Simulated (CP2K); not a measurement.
# Inner-shell spectrum of boroxine, part 2 of 2

Wanted: line positions and strengths at the O K edge of boroxine.

CP2K 2026.2; core excitations of boroxine by linear-response TDDFT with core-valence separation.

So far. Step 4 (GW2X correction, O K edge): Against PBEh(45%) in aug-cc-pVDZ, the leading line moves by +5.03 eV, to 534.86 eV. Step 5 (Another functional, O K edge): Against PBEh(45%) in aug-cc-pVDZ, the leading line moves by -8.48 eV, to 521.35 eV; the strength of O2's goes from 0.0295 to 0.0203. The next line of O2 over the strength cut lies 1.77 eV higher, against 3.20.

## Step 6: Another basis, O K edge

Level of this step: core excitations by linear-response TDDFT with core-valence separation, all-electron GAPW, PBEh(45%) (CP2K).

Changed: basis from aug-cc-pVDZ to aug-pc-1.

Input file run.inp:

```
&GLOBAL
  PROJECT mol
  RUN_TYPE ENERGY
  PRINT_LEVEL LOW
  PREFERRED_DIAG_LIBRARY SCALAPACK
&END GLOBAL
&FORCE_EVAL
  &DFT
    BASIS_SET_FILE_NAME EMSL_BASIS_SETS
    POTENTIAL_FILE_NAME POTENTIAL
    AUTO_BASIS RI_XAS MEDIUM
    CHARGE 0
    &MGRID
      CUTOFF 300
      REL_CUTOFF 50
      NGRIDS 5
    &END MGRID
    &QS
      METHOD GAPW
    &END QS
    &POISSON
      PERIODIC NONE
      PSOLVER WAVELET
    &END POISSON
    &SCF
      SCF_GUESS ATOMIC
      EPS_SCF 1.0E-07
      MAX_SCF 60
    &END SCF
    &XC
      &XC_FUNCTIONAL
        &HYB_GGA_XC_PBEH
          _BETA 0.45
        &END HYB_GGA_XC_PBEH
      &END XC_FUNCTIONAL
      &HF
        FRACTION 0.45
        &MEMORY
          MAX_MEMORY 3600
        &END MEMORY
      &END HF
    &END XC
    &XAS_TDP
      &DONOR_STATES
        DEFINE_EXCITED BY_INDEX
        ATOM_LIST 2
        STATE_TYPES 1s
        N_SEARCH 6
        LOCALIZE
      &END DONOR_STATES
      TAMM_DANCOFF T
      N_EXCITED 30
      GRID O 150 200
      &KERNEL
        RI_REGION 3
        &XC_FUNCTIONAL
          &HYB_GGA_XC_PBEH
            _BETA 0.45
          &END HYB_GGA_XC_PBEH
        &END XC_FUNCTIONAL
        &EXACT_EXCHANGE
          FRACTION 0.45
        &END EXACT_EXCHANGE
      &END KERNEL
    &END XAS_TDP
    &LOCALIZE
    &END LOCALIZE
  &END DFT
  &SUBSYS
    &CELL
      ABC 13 13 13
      PERIODIC NONE
    &END CELL
    &TOPOLOGY
      &CENTER_COORDINATES
      &END CENTER_COORDINATES
    &END TOPOLOGY
    &COORD
      B    -0.473204    1.254975    0.358284
      O    -1.301985    0.146346    0.440180
      B    -0.830359   -1.108688    0.083923
      O     0.475425   -1.261609   -0.358427
      B     1.301380   -0.145883   -0.446370
      O     0.829863    1.113395   -0.094264
      H    -0.877149    2.329048    0.681999
      H    -1.549605   -2.057303    0.159888
      H     2.425633   -0.270282   -0.825214
    &END COORD
    &KIND B
      BASIS_SET aug-pc-1
      POTENTIAL ALL
    &END KIND
    &KIND O
      BASIS_SET aug-pc-1
      POTENTIAL ALL
    &END KIND
    &KIND H
      BASIS_SET aug-pc-1
      POTENTIAL ALL
    &END KIND
  &END SUBSYS
&END FORCE_EVAL
```

The run is started by

```console
OMP_NUM_THREADS=2 cp2k.psmp -i run.inp -o run.out
```

Numbers of over 12 decimals in the logs are rounded to 6 here.

The program printed:

```text
 [... SCF ...]
 Total energy:                                              -301.931120
 [...]
  # Start of calculations for donor state of type 1s for atom   2 of kind O
    The following localized MO(s) have been associated with the donor state(s)
    based on the overlap with the components of a minimal STO basis:
                                             Spin   MO index     overlap(sum)
                                                1          3          0.99939
    The next best overlap for spin 1 is 0.00000 for MO with index    1
    Mulliken population analysis retricted to the associated MO(s) yields:
                                                  Spin  MO index     charge
                                                     1         3      1.000
    Calculations done:
    First singlet XAS excitation energy (eV):                529.255210
  !===========================================================================!
  !     End of TDDFPT driven X-rays absorption spectroscopy calculations      !
  !===========================================================================!
 ENERGY| Total FORCE_EVAL ( QS ) energy [hartree]           -301.931120
```

Wall time 46 s (2 threads of Arm Neoverse V2, shared host); peak memory 1.7 GiB.

Against PBEh(45%) in aug-cc-pVDZ, the leading line moves by -0.58 eV, to 529.25 eV; the strength of O2's goes from 0.0295 to 0.0307.

```
                       atom  energy (eV)  states  strength, one atom
O2 (bonded to 2 B), 3 alike       529.25       1              0.0307
                                  532.41       1              0.0032
                                  533.33       1              0.0026
                                  534.05       1              0.0045
```

## Step 7: Scalar relativity, O K edge

Changed: relativity from none to ZORA.

Input file run.inp:

```
&GLOBAL
  PROJECT mol
  RUN_TYPE ENERGY
  PRINT_LEVEL LOW
  PREFERRED_DIAG_LIBRARY SCALAPACK
&END GLOBAL
&FORCE_EVAL
  &DFT
    BASIS_SET_FILE_NAME EMSL_BASIS_SETS
    POTENTIAL_FILE_NAME POTENTIAL
    AUTO_BASIS RI_XAS MEDIUM
    CHARGE 0
    &MGRID
      CUTOFF 300
      REL_CUTOFF 50
      NGRIDS 5
    &END MGRID
    &QS
      METHOD GAPW
    &END QS
    &POISSON
      PERIODIC NONE
      PSOLVER WAVELET
    &END POISSON
    &SCF
      SCF_GUESS ATOMIC
      EPS_SCF 1.0E-07
      MAX_SCF 60
    &END SCF
    &RELATIVISTIC
      METHOD ZORA
      ZORA_TYPE MP
      TRANSFORMATION ATOM
    &END RELATIVISTIC
    &XC
      &XC_FUNCTIONAL
        &HYB_GGA_XC_PBEH
          _BETA 0.45
        &END HYB_GGA_XC_PBEH
      &END XC_FUNCTIONAL
      &HF
        FRACTION 0.45
        &MEMORY
          MAX_MEMORY 3600
        &END MEMORY
      &END HF
    &END XC
    &XAS_TDP
      &DONOR_STATES
        DEFINE_EXCITED BY_INDEX
        ATOM_LIST 2
        STATE_TYPES 1s
        N_SEARCH 6
        LOCALIZE
      &END DONOR_STATES
      TAMM_DANCOFF T
      N_EXCITED 30
      GRID O 150 200
      &KERNEL
        RI_REGION 3
        &XC_FUNCTIONAL
          &HYB_GGA_XC_PBEH
            _BETA 0.45
          &END HYB_GGA_XC_PBEH
        &END XC_FUNCTIONAL
        &EXACT_EXCHANGE
          FRACTION 0.45
        &END EXACT_EXCHANGE
      &END KERNEL
    &END XAS_TDP
    &LOCALIZE
    &END LOCALIZE
  &END DFT
  &SUBSYS
    &CELL
      ABC 13 13 13
      PERIODIC NONE
    &END CELL
    &TOPOLOGY
      &CENTER_COORDINATES
      &END CENTER_COORDINATES
    &END TOPOLOGY
    &COORD
      B    -0.473204    1.254975    0.358284
      O    -1.301985    0.146346    0.440180
      B    -0.830359   -1.108688    0.083923
      O     0.475425   -1.261609   -0.358427
      B     1.301380   -0.145883   -0.446370
      O     0.829863    1.113395   -0.094264
      H    -0.877149    2.329048    0.681999
      H    -1.549605   -2.057303    0.159888
      H     2.425633   -0.270282   -0.825214
    &END COORD
    &KIND B
      BASIS_SET aug-cc-pVDZ
      POTENTIAL ALL
    &END KIND
    &KIND O
      BASIS_SET aug-cc-pVDZ
      POTENTIAL ALL
    &END KIND
    &KIND H
      BASIS_SET aug-cc-pVDZ
      POTENTIAL ALL
    &END KIND
  &END SUBSYS
&END FORCE_EVAL
```

The program printed:

```text
 [... SCF ...]
 Total energy:                                              -302.249797
 [...]
  # Start of calculations for donor state of type 1s for atom   2 of kind O
    The following localized MO(s) have been associated with the donor state(s)
    based on the overlap with the components of a minimal STO basis:
                                             Spin   MO index     overlap(sum)
                                                1          3          0.99450
    The next best overlap for spin 1 is 0.00000 for MO with index    1
    Mulliken population analysis retricted to the associated MO(s) yields:
                                                  Spin  MO index     charge
                                                     1         3      0.995
    Calculations done:
    First singlet XAS excitation energy (eV):                530.778602
  !===========================================================================!
  !     End of TDDFPT driven X-rays absorption spectroscopy calculations      !
  !===========================================================================!
 ENERGY| Total FORCE_EVAL ( QS ) energy [hartree]           -302.249797
```

Elapsed: 47 s, on 2 threads; peak memory 1.7 GiB.

Against PBEh(45%) in aug-cc-pVDZ, the leading line moves by +0.95 eV, to 530.78 eV.

## Step 8: The O K edge level by level

```csv
level,exact exchange (%),O2 (eV)
PBE0,25,521.35
PBEh(45%),45,529.83
PBEh(45%) + GW2X,45,534.86
```

Leading lines.

## Step 9: Results

| Quantity | Value |
| --- | --- |
| O 1s ionisation energy, PBEh(45%) + GW2X | O2 539.01 eV |
| O K edge, leading lines, PBEh(45%) + GW2X | O2 534.86 eV |

ZORA raises the O K line by 0.95 eV in this basis. At the O K edge the leading line of O2 moves from 521.4 eV (PBE0) to 529.8 eV (PBEh(45%)); with GW2X it lies at 534.9 eV (PBEh(45%)). Lines are vertical, at one geometry, with no vibrational structure. GW2X ionisation energies and lines can be off by 1 to 2 eV either way, and a good line position may hide errors that cancel. These values hold no scalar relativity, about 0.4 eV for O 1s. Rydberg lines, and the discretised continuum above threshold, depend on the basis and the box.

[Banner, clock and machine lines of the logs are left out without a mark of their own.]

[Logs are printed without paths, hosts, clocks, repeated set-up lines and the standing remarks that a program may print on its own settings, such as how far it seeks lower states.]

[Hosts, paths, dates, database ids (printed as entryN), source tags and the programs' standing remarks are cut or masked in the printed files.]
